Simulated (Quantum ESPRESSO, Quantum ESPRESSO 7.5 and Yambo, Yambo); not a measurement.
**A GW chain in Yambo: SnS2 (1T monolayer)**

How does a plane-wave GW calculation on SnS2 (1T monolayer) run from the first input to the gap?

Program: Quantum ESPRESSO 7.5 and Yambo 5.3.0. Level of theory: PBE and many-body steps on it, plane waves. Results are calculated unless marked as measured.

**1. Starting point**

The cell holds 3 atoms: 1 Sn and 2 S. Its edges and angles: a = 3.705 Å, b = 3.705 Å, c = 15.000 Å, α = 90.0°, β = 90.0°, γ = 120.0°. Vacuum lies along c.

The structure was relaxed with PBE. The runs that relaxed it are not among those shown.

**2. Ground state**

This step: Quantum ESPRESSO 7.5; DFT, PBE, plane waves, norm-conserving pseudopotentials.

The ground-state density comes first.

Input file pw.in:

```
&control
  calculation = 'scf'
  prefix = 'x'
  outdir = 'o'
  pseudo_dir = 'pseudo'
/
&system
  ibrav = 0
  nat = 3
  ntyp = 2
  ecutwfc = 84.0
  nbnd = 22
  force_symmorphic = .true.
/
&electrons
  conv_thr = 1e-10
  electron_maxstep = 80
  mixing_beta = 0.5
/
ATOMIC_SPECIES
  Sn 118.71 Sn.upf
  S 32.06 S.upf
CELL_PARAMETERS angstrom
  3.7049653027 -0.0000000002 0.0000000000
  -1.8524826512 3.2085940724 0.0000000000
  0.0000000000 0.0000000000 15.0000000000
ATOMIC_POSITIONS crystal
  Sn 0.0000000000 0.0000000000 0.5000000000
  S 0.3333333333 0.6666666667 0.5986856542
  S 0.6666666667 0.3333333333 0.4013143458
K_POINTS automatic
  9 9 1 0 0 0
```

The run is started by

```bash
$ OMP_NUM_THREADS=1 mpirun -n 8 pw.x -nk 8 -in pw.in > pw.out
```

Output:

```text
Program PWSCF v.7.5 starts

     This program is part of the open-source Quantum ESPRESSO suite
     for quantum simulation of materials; please cite
         "P. Giannozzi et al., J. Phys.:Condens. Matter 21 395502 (2009);
         "P. Giannozzi et al., J. Phys.:Condens. Matter 29 465901 (2017);
         "P. Giannozzi et al., J. Chem. Phys. 152 154105 (2020);
     in publications or presentations arising from this work. More details at
     Message from routine setup:
     using ibrav=0 with symmetry is DISCOURAGED, use correct ibrav instead

     G-vector sticks info

     bravais-lattice index     =            0
     lattice parameter (alat)  =       7.0014  a.u.
     unit-cell volume          =    1203.3356 (a.u.)^3
     number of atoms/cell      =            3
     number of atomic types    =            2
     number of electrons       =        34.00
     number of Kohn-Sham states=           22
     kinetic-energy cutoff     =      84.0000  Ry
     charge density cutoff     =     336.0000  Ry
     scf convergence threshold =      1.0E-10
     mixing beta               =       0.5000
     number of iterations used =            8  plain     mixing
     Exchange-correlation= PBE
                           (   1   4   3   4   0   0   0)

     celldm(1)=   7.001370  celldm(2)=   0.000000  celldm(3)=   0.000000
     celldm(4)=   0.000000  celldm(5)=   0.000000  celldm(6)=   0.000000

     crystal axes: (cart. coord. in units of alat)
               a(1) = (   1.000000  -0.000000   0.000000 )
               a(2) = (  -0.500000   0.866025   0.000000 )
               a(3) = (   0.000000   0.000000   4.048621 )

     reciprocal axes: (cart. coord. in units 2 pi/alat)
               b(1) = (  1.000000  0.577350 -0.000000 )
               b(2) = (  0.000000  1.154701 -0.000000 )
               b(3) = ( -0.000000 -0.000000  0.246998 )
     Pseudo is Norm-conserving + core correction, Zval = 22.0
     Generated using ONCVPSP code by D. R. Hamann
     Using radial grid of 1628 points,  6 beta functions with:
     Pseudo is Norm-conserving + core correction, Zval =  6.0
     Generated using ONCVPSP code by D. R. Hamann
     Using radial grid of 1146 points,  6 beta functions with:
     Sn               22.00   118.71000     Sn( 1.00)
     S                 6.00    32.06000     S ( 1.00)

     12 Sym. Ops., with inversion, found

   Cartesian axes

     site n.     atom                  positions (alat units)
         1        Sn     tau(   1) = (   0.0000000   0.0000000   2.0243105  )
         2        S      tau(   2) = (  -0.0000000   0.5773503   2.4238513  )
         3        S      tau(   3) = (   0.5000000   0.2886751   1.6247697  )

     number of k points=    12
                       cart. coord. in units 2pi/alat
        k(    1) = (   0.0000000   0.0000000   0.0000000), wk =   0.0246914
        k(    2) = (   0.0000000   0.1283001   0.0000000), wk =   0.1481481
        k(    3) = (   0.0000000   0.2566001   0.0000000), wk =   0.1481481
        k(    4) = (   0.0000000   0.3849002   0.0000000), wk =   0.1481481
        k(    5) = (   0.0000000   0.5132002   0.0000000), wk =   0.1481481
        k(    6) = (   0.1111111   0.1924501   0.0000000), wk =   0.1481481
        k(    7) = (   0.1111111   0.3207501   0.0000000), wk =   0.2962963
        k(    8) = (   0.1111111   0.4490502   0.0000000), wk =   0.2962963
        k(    9) = (   0.1111111   0.5773503   0.0000000), wk =   0.1481481
        k(   10) = (   0.2222222   0.3849002   0.0000000), wk =   0.1481481
        k(   11) = (   0.2222222   0.5132002   0.0000000), wk =   0.2962963
        k(   12) = (   0.3333333   0.5773503   0.0000000), wk =   0.0493827

     Dense  grid:   125187 G-vectors     FFT dimensions: (  45,  45, 180)

     Initial potential from superposition of free atoms

     starting charge      33.9984, renormalised to      34.0000
     Starting wfcs are   21 randomized atomic wfcs +    1 random wfcs

     per-process dynamical memory:    97.7 Mb

     Self-consistent Calculation

     iteration #  1     ecut=    84.00 Ry     beta= 0.50

     Threshold (ethr) on eigenvalues was too large:
     Diagonalizing with lowered threshold

     total energy              =    -487.33430170 Ry
     estimated scf accuracy    <       0.13701228 Ry

     iteration #  2     ecut=    84.00 Ry     beta= 0.50

     total energy              =    -487.36248282 Ry
     estimated scf accuracy    <       0.03143106 Ry

     iteration #  3     ecut=    84.00 Ry     beta= 0.50

     total energy              =    -487.36932543 Ry
     estimated scf accuracy    <       0.00343174 Ry

     iteration #  4     ecut=    84.00 Ry     beta= 0.50

     total energy              =    -487.36970032 Ry
     estimated scf accuracy    <       0.00038707 Ry

     iteration #  5     ecut=    84.00 Ry     beta= 0.50

     total energy              =    -487.36971682 Ry
     estimated scf accuracy    <       0.00001526 Ry

     iteration #  6     ecut=    84.00 Ry     beta= 0.50

     total energy              =    -487.36972084 Ry
     estimated scf accuracy    <       0.00000101 Ry

     iteration #  7     ecut=    84.00 Ry     beta= 0.50

     total energy              =    -487.36972109 Ry
     estimated scf accuracy    <       0.00000008 Ry

     iteration #  8     ecut=    84.00 Ry     beta= 0.50

     total energy              =    -487.36972110 Ry
     estimated scf accuracy    <       0.00000003 Ry

     iteration #  9     ecut=    84.00 Ry     beta= 0.50

     total energy              =    -487.36972110 Ry
     estimated scf accuracy    <          6.1E-10 Ry

     iteration # 10     ecut=    84.00 Ry     beta= 0.50

     total energy              =    -487.36972111 Ry
     estimated scf accuracy    <          2.3E-10 Ry

     iteration # 11     ecut=    84.00 Ry     beta= 0.50

     End of self-consistent calculation

          k = 0.0000 0.0000 0.0000 ( 15641 PWs)   bands (ev):

  -130.2407 -86.0157 -86.0157 -86.0130 -22.2291 -22.2291 -22.1961 -22.1729
   -22.1729 -14.6974 -13.0124  -6.2774  -2.2021  -1.9342  -1.9342  -1.5747
    -1.5747   0.8249   2.3262   3.9262   3.9262   4.8757

          k = 0.0000 0.1283 0.0000 ( 15663 PWs)   bands (ev):

  -130.2408 -86.0157 -86.0157 -86.0129 -22.2354 -22.2229 -22.1915 -22.1771
   -22.1727 -14.5677 -12.9217  -6.3248  -2.8190  -2.2879  -2.1446  -2.0462
    -1.4791   1.2564   2.9110   3.8010   4.2076   5.1554

          k = 0.0000 0.2566 0.0000 ( 15634 PWs)   bands (ev):

  -130.2407 -86.0159 -86.0157 -86.0129 -22.2537 -22.2094 -22.1895 -22.1753
   -22.1690 -14.1930 -12.6901  -6.6175  -4.1052  -2.9058  -2.8521  -2.0186
    -1.5042   1.2009   3.3362   4.5912   4.7617   5.4450

          k = 0.0000 0.3849 0.0000 ( 15634 PWs)   bands (ev):

     [... further k-points ...]

     highest occupied, lowest unoccupied level (ev):    -1.4791    0.1481

!    total energy              =    -487.36972111 Ry
     estimated scf accuracy    <          9.2E-11 Ry

     The total energy is the sum of the following terms:
     one-electron contribution =   -1257.90756525 Ry
     hartree contribution      =     619.66937787 Ry
     xc contribution           =     -66.73088927 Ry
     ewald contribution        =     217.59935555 Ry

     convergence has been achieved in  11 iterations

     XML data file, charge density, pseudopotentials, collected wavefunctions

=------------------------------------------------------------------------------=
   JOB DONE.
=------------------------------------------------------------------------------=
```

Elapsed: 33 s, on 8 MPI ranks of Arm Neoverse N1, shared host; peak memory 1.1 GiB; 4.4 min of CPU time.

This step gave:

- total energy: -6631.0029 eV
- gap: 1.627 eV
- k of the valence top: 0, 0.1111, 0
- k of the conduction bottom: 0, 0.4444, 0
- least direct gap: 1.844 eV

The gap is indirect, with the least direct gap 0.22 eV higher.

**3. Bands along the symmetry lines**

The cheap functional maps the bands first; the places of the edges decide which points the dearer methods must see.

Input file pw.in:

```
&control
  calculation = 'bands'
  prefix = 'x'
  outdir = 'o'
  pseudo_dir = 'pseudo'
/
&system
  ibrav = 0
  nat = 3
  ntyp = 2
  ecutwfc = 84.0
  nbnd = 23
  force_symmorphic = .true.
/
&electrons
  conv_thr = 1e-9
  electron_maxstep = 80
  diago_full_acc = .true.
  diago_thr_init = 5e-6
/
ATOMIC_SPECIES
  Sn 118.71 Sn.upf
  S 32.06 S.upf
CELL_PARAMETERS angstrom
  3.7049653027 -0.0000000002 0.0000000000
  -1.8524826512 3.2085940724 0.0000000000
  0.0000000000 0.0000000000 15.0000000000
ATOMIC_POSITIONS crystal
  Sn 0.0000000000 0.0000000000 0.5000000000
  S 0.3333333333 0.6666666667 0.5986856542
  S 0.6666666667 0.3333333333 0.4013143458
K_POINTS crystal
  25
  0.00000000 0.00000000 0.00000000 1
  0.06250000 0.00000000 0.00000000 1
  0.12500000 0.00000000 0.00000000 1
  0.18750000 0.00000000 0.00000000 1
  0.25000000 0.00000000 0.00000000 1
  0.31250000 0.00000000 0.00000000 1
  0.37500000 0.00000000 0.00000000 1
  0.43750000 0.00000000 0.00000000 1
  0.50000000 0.00000000 0.00000000 1
  0.47916667 0.04166667 0.00000000 1
  0.45833333 0.08333333 0.00000000 1
  0.43750000 0.12500000 0.00000000 1
  0.41666666 0.16666666 0.00000000 1
  0.39583333 0.20833333 0.00000000 1
  0.37500000 0.25000000 0.00000000 1
  0.35416666 0.29166666 0.00000000 1
  0.33333333 0.33333333 0.00000000 1
  0.29166666 0.29166666 0.00000000 1
  0.25000000 0.25000000 0.00000000 1
  0.20833333 0.20833333 0.00000000 1
  0.16666666 0.16666666 0.00000000 1
  0.12500000 0.12500000 0.00000000 1
  0.08333333 0.08333333 0.00000000 1
  0.04166667 0.04166667 0.00000000 1
  0.00000000 0.00000000 0.00000000 1
```

Output:

```text
[banner, memory and clock lines left out]
Program PWSCF v.7.5 starts

     Atomic positions and unit cell read from directory:
     o/x.save/

     Message from routine setup:
     using ibrav=0 with symmetry is DISCOURAGED, use correct ibrav instead

     G-vector sticks info

     bravais-lattice index     =            0
     lattice parameter (alat)  =       7.0014  a.u.
     unit-cell volume          =    1203.3356 (a.u.)^3
     number of atoms/cell      =            3
     number of atomic types    =            2
     number of electrons       =        34.00
     number of Kohn-Sham states=           23
     kinetic-energy cutoff     =      84.0000  Ry
     charge density cutoff     =     336.0000  Ry
     Exchange-correlation= PBE
                           (   1   4   3   4   0   0   0)

     celldm(1)=   7.001370  celldm(2)=   0.000000  celldm(3)=   0.000000
     celldm(4)=   0.000000  celldm(5)=   0.000000  celldm(6)=   0.000000

     crystal axes: (cart. coord. in units of alat)
               a(1) = (   1.000000  -0.000000   0.000000 )
               a(2) = (  -0.500000   0.866025   0.000000 )
               a(3) = (   0.000000   0.000000   4.048621 )

     reciprocal axes: (cart. coord. in units 2 pi/alat)
               b(1) = (  1.000000  0.577350 -0.000000 )
               b(2) = (  0.000000  1.154701 -0.000000 )
               b(3) = ( -0.000000 -0.000000  0.246998 )
     Pseudo is Norm-conserving + core correction, Zval = 22.0
     Generated using ONCVPSP code by D. R. Hamann
     Using radial grid of 1628 points,  6 beta functions with:
     Pseudo is Norm-conserving + core correction, Zval =  6.0
     Generated using ONCVPSP code by D. R. Hamann
     Using radial grid of 1146 points,  6 beta functions with:
     Sn               22.00   118.71000     Sn( 1.00)
     S                 6.00    32.06000     S ( 1.00)

     12 Sym. Ops., with inversion, found

   Cartesian axes

     site n.     atom                  positions (alat units)
         1        Sn     tau(   1) = (   0.0000000   0.0000000   2.0243105  )
         2        S      tau(   2) = (  -0.0000000   0.5773503   2.4238513  )
         3        S      tau(   3) = (   0.5000000   0.2886751   1.6247697  )

     number of k points=    25
                       cart. coord. in units 2pi/alat
        k(    1) = (   0.0000000   0.0000000   0.0000000), wk =   0.0800000
        k(    2) = (   0.0625000   0.0360844   0.0000000), wk =   0.0800000
        k(    3) = (   0.1250000   0.0721688   0.0000000), wk =   0.0800000
[...]
[... 13 further rows ...]
        k(   24) = (   0.0416667   0.0721688   0.0000000), wk =   0.0800000
        k(   25) = (   0.0000000   0.0000000   0.0000000), wk =   0.0800000

     Dense  grid:   125187 G-vectors     FFT dimensions: (  45,  45, 180)

     The potential is recalculated from file :
     o/x.save/charge-density

     Starting wfcs are   21 randomized atomic wfcs +    2 random wfcs

     Band Structure Calculation

     End of band structure calculation

          k = 0.0000 0.0000 0.0000 ( 15641 PWs)   bands (ev):

  -130.2408 -86.0158 -86.0158 -86.0130 -22.2292 -22.2292 -22.1962 -22.1730
   -22.1730 -14.6974 -13.0124  -6.2774  -2.2021  -1.9343  -1.9343  -1.5747
    -1.5747   0.8248   2.3261   3.9261   3.9261   4.8757   5.2000

          k = 0.0625 0.0361 0.0000 ( 15649 PWs)   bands (ev):

  -130.2408 -86.0158 -86.0158 -86.0130 -22.2312 -22.2272 -22.1947 -22.1743
[...]
-1.5212   1.0121   2.5643   3.8294   4.0212   4.9802   5.2291

          k = 0.1250 0.0722 0.0000 ( 15665 PWs)   bands (ev):

[...]
-1.4733   1.3086   2.9922   3.8455   4.2732   5.2071   5.3327

[...]
k = 0.0417 0.0722 0.0000 ( 15655 PWs)   bands (ev):

[...]
-1.5581   1.0627   2.6356   3.7999   4.0580   5.0114   5.2388

          k = 0.0000 0.0000 0.0000 ( 15641 PWs)   bands (ev):

  -130.2408 -86.0158 -86.0158 -86.0130 -22.2292 -22.2292 -22.1962 -22.1730
   -22.1730 -14.6974 -13.0124  -6.2774  -2.2021  -1.9343  -1.9343  -1.5747
    -1.5747   0.8248   2.3261   3.9261   3.9261   4.8757   5.2000

     XML data file, pseudopotentials, collected wavefunctions
```

The job ended after 18 s (8 MPI ranks; peak memory 0.97 GiB).

Numbers from this step:

```
gap                        : 1.564 eV
k of the valence top       : 0.125, 0, 0
k of the conduction bottom : 0.5, 0, 0
least direct gap           : 1.797 eV
```

The gap is 1.564 eV, −0.064 eV from the run before at this level.

The electronic bands at the labelled points (eV, zero at the top of the highest filled band):

```tsv
point	band 14	band 15	band 16	band 17	band 18	band 19	band 20	band 21
Γ	-0.46	-0.46	-0.10	-0.10	2.30	3.80	5.40	5.40
halfway	-1.60	-1.51	-0.51	-0.06	2.53	4.88	6.21	6.35
M	-2.16	-1.90	-0.43	-0.23	1.56	4.80	6.41	6.43
halfway	-2.92	-2.21	-0.65	-0.39	2.30	5.80	6.20	6.68
K	-3.41	-2.99	-0.56	-0.56	2.64	6.18	6.18	7.45
halfway	-2.55	-1.20	-0.74	-0.27	2.81	5.53	5.91	6.33
Γ	-0.46	-0.46	-0.10	-0.10	2.30	3.80	5.40	5.40
```

**4. Empty states on the mesh, 6×6×1 mesh, 158 bands**

The sums over transitions need many empty states on a uniform mesh; this step solves for them.

Input file pw.in:

```
&control
  calculation = 'nscf'
  prefix = 'x'
  outdir = 'o'
  pseudo_dir = 'pseudo'
/
&system
  ibrav = 0
  nat = 3
  ntyp = 2
  ecutwfc = 84.0
  nbnd = 158
  force_symmorphic = .true.
/
&electrons
  conv_thr = 1e-9
  electron_maxstep = 80
  diago_full_acc = .true.
  diago_thr_init = 5e-6
/
ATOMIC_SPECIES
  Sn 118.71 Sn.upf
  S 32.06 S.upf
CELL_PARAMETERS angstrom
  3.7049653027 -0.0000000002 0.0000000000
  -1.8524826512 3.2085940724 0.0000000000
  0.0000000000 0.0000000000 15.0000000000
ATOMIC_POSITIONS crystal
  Sn 0.0000000000 0.0000000000 0.5000000000
  S 0.3333333333 0.6666666667 0.5986856542
  S 0.6666666667 0.3333333333 0.4013143458
K_POINTS automatic
  6 6 1 0 0 0
```

The run is started by

```bash
$ OMP_NUM_THREADS=1 mpirun -n 8 pw.x -nk 4 -in pw.in > pw.out
```

Output:

```text
[banner, memory and clock lines left out]
Program PWSCF v.7.5 starts

     Atomic positions and unit cell read from directory:
     o/x.save/

     Message from routine setup:
     using ibrav=0 with symmetry is DISCOURAGED, use correct ibrav instead

     bravais-lattice index     =            0
     lattice parameter (alat)  =       7.0014  a.u.
     unit-cell volume          =    1203.3356 (a.u.)^3
     number of atoms/cell      =            3
     number of atomic types    =            2
     number of electrons       =        34.00
     number of Kohn-Sham states=          158
     kinetic-energy cutoff     =      84.0000  Ry
     charge density cutoff     =     336.0000  Ry
     Exchange-correlation= PBE
                           (   1   4   3   4   0   0   0)

     celldm(1)=   7.001370  celldm(2)=   0.000000  celldm(3)=   0.000000
     celldm(4)=   0.000000  celldm(5)=   0.000000  celldm(6)=   0.000000

     crystal axes: (cart. coord. in units of alat)
               a(1) = (   1.000000  -0.000000   0.000000 )
               a(2) = (  -0.500000   0.866025   0.000000 )
               a(3) = (   0.000000   0.000000   4.048621 )

     reciprocal axes: (cart. coord. in units 2 pi/alat)
               b(1) = (  1.000000  0.577350 -0.000000 )
               b(2) = (  0.000000  1.154701 -0.000000 )
               b(3) = ( -0.000000 -0.000000  0.246998 )
     Pseudo is Norm-conserving + core correction, Zval = 22.0
     Generated using ONCVPSP code by D. R. Hamann
     Using radial grid of 1628 points,  6 beta functions with:
     Pseudo is Norm-conserving + core correction, Zval =  6.0
     Generated using ONCVPSP code by D. R. Hamann
     Using radial grid of 1146 points,  6 beta functions with:
     Sn               22.00   118.71000     Sn( 1.00)
     S                 6.00    32.06000     S ( 1.00)

     12 Sym. Ops., with inversion, found

   Cartesian axes

     site n.     atom                  positions (alat units)
         1        Sn     tau(   1) = (   0.0000000   0.0000000   2.0243105  )
         2        S      tau(   2) = (  -0.0000000   0.5773503   2.4238513  )
         3        S      tau(   3) = (   0.5000000   0.2886751   1.6247697  )

     number of k points=     7
                       cart. coord. in units 2pi/alat
        k(    1) = (   0.0000000   0.0000000   0.0000000), wk =   0.0555556
        k(    2) = (   0.0000000   0.1924501   0.0000000), wk =   0.3333333
        k(    3) = (   0.0000000   0.3849002   0.0000000), wk =   0.3333333
        k(    4) = (  -0.0000000  -0.5773503   0.0000000), wk =   0.1666667
        k(    5) = (   0.1666667   0.2886751   0.0000000), wk =   0.3333333
        k(    6) = (   0.1666667   0.4811252   0.0000000), wk =   0.6666667
        k(    7) = (   0.3333333   0.5773503   0.0000000), wk =   0.1111111

     Dense  grid:   125187 G-vectors     FFT dimensions: (  45,  45, 180)

     The potential is recalculated from file :
     o/x.save/charge-density

     Starting wfcs are   21 randomized atomic wfcs +  137 random wfcs

     Band Structure Calculation

     End of band structure calculation

          k = 0.0000 0.0000 0.0000 ( 15641 PWs)   bands (ev):

  -130.2408 -86.0158 -86.0158 -86.0130 -22.2292 -22.2292 -22.1962 -22.1730
   -22.1730 -14.6974 -13.0124  -6.2774  -2.2021  -1.9343  -1.9343  -1.5747
    -1.5747   0.8248   2.3261   3.9261   3.9261   4.8757   5.2000   6.6533
[...]
[... 8 further rows ...]
[...]
49.1049  49.1093  49.1093  49.3644  49.3644  49.7520

          k = 0.0000 0.1925 0.0000 ( 15646 PWs)   bands (ev):

[...]
[... 8 further rows ...]
[...]
48.6210  48.9601  48.9745  49.1664  49.7375  49.8353

          k = 0.0000 0.3849 0.0000 ( 15634 PWs)   bands (ev):

[...]
26.9084  27.2308  27.4693  27.5181  27.7539  28.0785  28.4088  28.5305
     [... 8 further rows ...]
    45.7700  46.0958  46.3007  46.3320  46.8278  47.0048  47.1609  47.2071
    47.8086  48.0372  48.3597  48.6857  49.0095  49.4415

          k =-0.0000-0.5774 0.0000 ( 15632 PWs)   bands (ev):

     [... further k-points ...]

     highest occupied, lowest unoccupied level (ev):    -1.4729    0.0902

     XML data file, pseudopotentials, collected wavefunctions
```

Wall time 52 s (8 MPI ranks); peak memory 1.3 GiB; 6.9 min of CPU time.

Numbers from this step:

| Quantity | Value |
| --- | --- |
| gap | 1.563 eV |
| k of the valence top | 0, 0.1667, 0 |
| k of the conduction bottom | 0, -0.5, 0 |
| least direct gap | 1.797 eV |
| k points computed | 7 |
| lowest point of the top converged band, above the valence top | 49.13 eV |

On this mesh the gap is 1.563 eV.

(Part 1 of 2 ends here.)

[Paths, hosts, dates, memory and timing lines, banners, echoed tables and standing remarks are left out of the program output.]

[Logs are printed without paths, hosts, clocks, repeated set-up lines and the standing remarks that a program may print on its own settings, such as how far it seeks lower states.]

[Runs of the session that timed out or met a known fault of the program may be left out.]

[Hosts, paths, dates, database ids (printed as entryN), source tags and the programs' standing remarks are cut or masked in the printed files.]
